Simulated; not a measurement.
Entries from a set of simulations; values are calculated unless marked as measured.

### I(V) of Al(111) / 5.5 Å vacuum / Ti(0001)

The cell holds 21 atoms: 11 Al and 10 Ti. Its edges and angles: a = 2.862 Å, b = 2.862 Å, c = 65.269 Å, α = 90.0°, β = 90.0°, γ = 120.0°. It derives from Al and Ti. Regions: left lead, 11 atoms (11 Al); right lead, 10 atoms (10 Ti). Vacuum lies along c.

| Property | Result |
| --- | --- |
| method | plane-wave DFT, PBE, PAW files; density and current solved under bias between two reservoirs (Landauer), atoms on ideal sites (and 1 further level or step) |
| program | unnamed code |
| settings of one run | cutoff 420 eV, 8×8×1 k-mesh, Fermi-Dirac occupations, smearing width 0.1 eV, left face Al(111), right face Ti(0001), gap 5.5 A, plane to plane |
| cost | 1 run, 6.6 min in all on 4 threads of Intel Xeon Platinum 8259CL at 2.50GHz (Skylake/Cascade Lake), shared host (the runs of this entry) |
| notes | The program’s warnings: xc potential rough in thin density. The program’s estimate of what unresolved edges and levels may hide is 0.61 times the current at worst; it passes a fifth at 0.3 and 0.6 V, so those currents, and ratios taken from them, are uncertain by as much. On every other k-point the current differs by up to 5.2 % (at 0.6 V), a sign, though no proof, that the mesh serves. 1 further run is left out: refused by the program, or repeats without effect or without named leads. |
| conductance at 0 V | 1.0e14 S/m² |
| current density at -0.6 V | -6.85e13 A/m² |
| current density at -0.3 V | -3.58e13 A/m² |
| current density at 0.3 V | 2.70e13 A/m² |
| current density at 0.6 V | 4.41e13 A/m² |
| voltage drop at 0.6 V | 0.572 V |

The junction passes 4.4e13 A/m² at 0.6 V and has a conductance of 1.0e14 S/m² at 0 V. With 0.095 G0 per surface cell the junction lies between tunnelling and contact.

[Hosts, paths, dates, database ids (printed as entryN), source tags and the programs' standing remarks are cut or masked in the printed files.]
